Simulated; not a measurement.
# Calculated records

**Simulated STM of Ir(100)-(3x1)-Au surface alloy**

The cell holds 12 atoms: 11 Ir and 1 Au. Its edges and angles: a = 8.146 Å, b = 2.715 Å, c = 23.060 Å, α = 90.0°, β = 90.0°, γ = 90.0°. Vacuum lies along c.

```xyz
12
Lattice="8.1459 0.0000 0.0000 0.0000 2.7153 0.0000 0.0000 0.0000 23.0600" Properties=species:S:1:pos:R:3
Ir    1.3576    1.3576    8.5000
Ir    4.0729    1.3576    8.5000
Ir    6.7882    1.3576    8.5000
Ir    0.0000    0.0000   10.4200
Ir    2.7153    0.0000   10.4200
Ir    5.4306    0.0000   10.4200
Ir    1.3576    1.3576   12.2892
Ir    4.0623    1.3576   12.2949
Ir    6.7989    1.3576   12.2949
Ir    0.0409    0.0000   14.0949
Ir    2.6744    0.0000   14.0949
Au    5.4306    0.0000   14.3652
```

| Property | Result |
| --- | --- |
| method | plane-wave DFT, LDA, built-in PAW; Tersoff-Hamann images (and 1 further level or step) |
| program | unnamed code |
| settings of one run | cutoff 420 eV, 8×22×1 k-mesh, Fermi-Dirac occupations, smearing width 0.05 eV, surface Ir(100)-(3x1)-Au surface alloy, biases (-0.1, -0.5, -1, 0.1, 0.5, 1) V, heights (2.5, 4) Å, PAW set soft 2 |
| cost | 4 runs, 5.2 min in all on 4 threads of AMD EPYC 7B13 (Zen 3), shared host (the runs of this entry) |
| notes | The program’s warnings: xc potential rough in thin density. Windows of 0.1 eV or less hold few states of the mesh, so their images are sensitive to sampling. The in-plane cell was held at the value typed in, not relaxed. Spin-orbit coupling is left out, which matters for the bands of elements this heavy. |
| work function | 5.78 eV |
| filled states, sample bias -0.1 V, setpoint the mean density at 2.5 Å | corrugation 0.28 Å, highest over Ir |
| filled states, sample bias -0.1 V, setpoint the mean density at 4 Å | corrugation 0.074 Å, highest over Ir |
| filled states, sample bias -0.5 V, setpoint the mean density at 2.5 Å | corrugation 0.23 Å, highest over Au |
| filled states, sample bias -0.5 V, setpoint the mean density at 4 Å | corrugation 0.078 Å, highest over Au |
| filled states, sample bias -1 V, setpoint the mean density at 2.5 Å | corrugation 0.26 Å, highest over Ir |
| filled states, sample bias -1 V, setpoint the mean density at 4 Å | corrugation 0.075 Å, highest over Ir |
| empty states, sample bias +0.1 V, setpoint the mean density at 2.5 Å | corrugation 0.39 Å, highest over Au |
| empty states, sample bias +0.1 V, setpoint the mean density at 4 Å | corrugation 0.23 Å, highest over Au |
| empty states, sample bias +0.5 V, setpoint the mean density at 2.5 Å | corrugation 0.37 Å, highest over Ir |
| empty states, sample bias +0.5 V, setpoint the mean density at 4 Å | corrugation 0.13 Å, highest over Au |
| empty states, sample bias +1 V, setpoint the mean density at 2.5 Å | corrugation 0.37 Å, highest over Au |
| empty states, sample bias +1 V, setpoint the mean density at 4 Å | corrugation 0.17 Å, highest over Au |

The bright spots lie over Ir or, by bias and height, over Au in the filled states and over Au or, by bias and height, over Ir in the empty states, with corrugations from 0.074 to 0.39 Å. Between 3 and 5 Å the density falls as exp(−2κz) with κ from 1.23 to 1.35 Å⁻¹, so the current drops by a factor of 12 to 15 per ångström.

[Logs are printed without paths, hosts, clocks, repeated set-up lines and the standing remarks that a program may print on its own settings, such as how far it seeks lower states.]

[Hosts, paths, dates, database ids (printed as entryN), source tags and the programs' standing remarks are cut or masked in the printed files.]
